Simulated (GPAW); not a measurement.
Entries from a set of simulations; values are calculated unless marked as measured.

```cif
data_crsi2as4
_symmetry_space_group_name_H-M 'P 1'
_symmetry_Int_Tables_number 1
_cell_length_a 3.5714
_cell_length_b 3.5714
_cell_length_c 27.8658
_cell_angle_alpha 90.000
_cell_angle_beta 90.000
_cell_angle_gamma 120.000
_cell_volume 307.81
loop_
_atom_site_label
_atom_site_type_symbol
_atom_site_fract_x
_atom_site_fract_y
_atom_site_fract_z
_atom_site_occupancy
As1 As 0.00000 0.00000 0.32298 1
Si2 Si 0.33333 0.66667 0.36407 1
As3 As 0.33333 0.66667 0.44972 1
Cr4 Cr 0.00000 0.00000 0.50000 1
As5 As 0.33333 0.66667 0.55028 1
Si6 Si 0.33333 0.66667 0.63593 1
As7 As 0.00000 0.00000 0.67702 1
_calc_subject 'Screening of a field by CrSi2As4 monolayer'
_calc_method 'GPAW, PAW setups; slab in vacuum (and 2 further levels or steps)'
_calc_program 'GPAW 26.7.0'
_calc_settings_of_one_run 'mode pw, cutoff 400 eV, PBE, k mesh (9, 9), fermi-dirac smearing, smearing width 0.05 eV, nbands 200, dipole on, probe 6.8 Å, vac 9 Å'
_calc_cost '10 runs, 86 min in all on 1 thread of Arm Neoverse V1, shared host (the runs of this entry)'
_calc_notes 'This run has no spin polarisation, although Cr can carry a moment. The runs had no spin polarisation, so a magnetic state, which thin layers of d-metal atoms can have, wasn’t tested. The layer’s cell and atoms come from the relaxation; spin-orbit coupling and temperature are left out.'
_calc_work_function_upper_and_lower_face '4.749 and 4.758 eV'
_calc_dipole_along_the_normal '5.8e-4 e Å'
_calc_induced_dipole_per_field '0.731 e Å per V/Å'
_calc_out_of_plane_polarisability_per_area_alpha_eps_0_a '12.0 Å'
```

[Logs are printed without paths, hosts, clocks, repeated set-up lines and the standing remarks that a program may print on its own settings, such as how far it seeks lower states.]

[Hosts, paths, dates, database ids (printed as entryN), source tags and the programs' standing remarks are cut or masked in the printed files.]
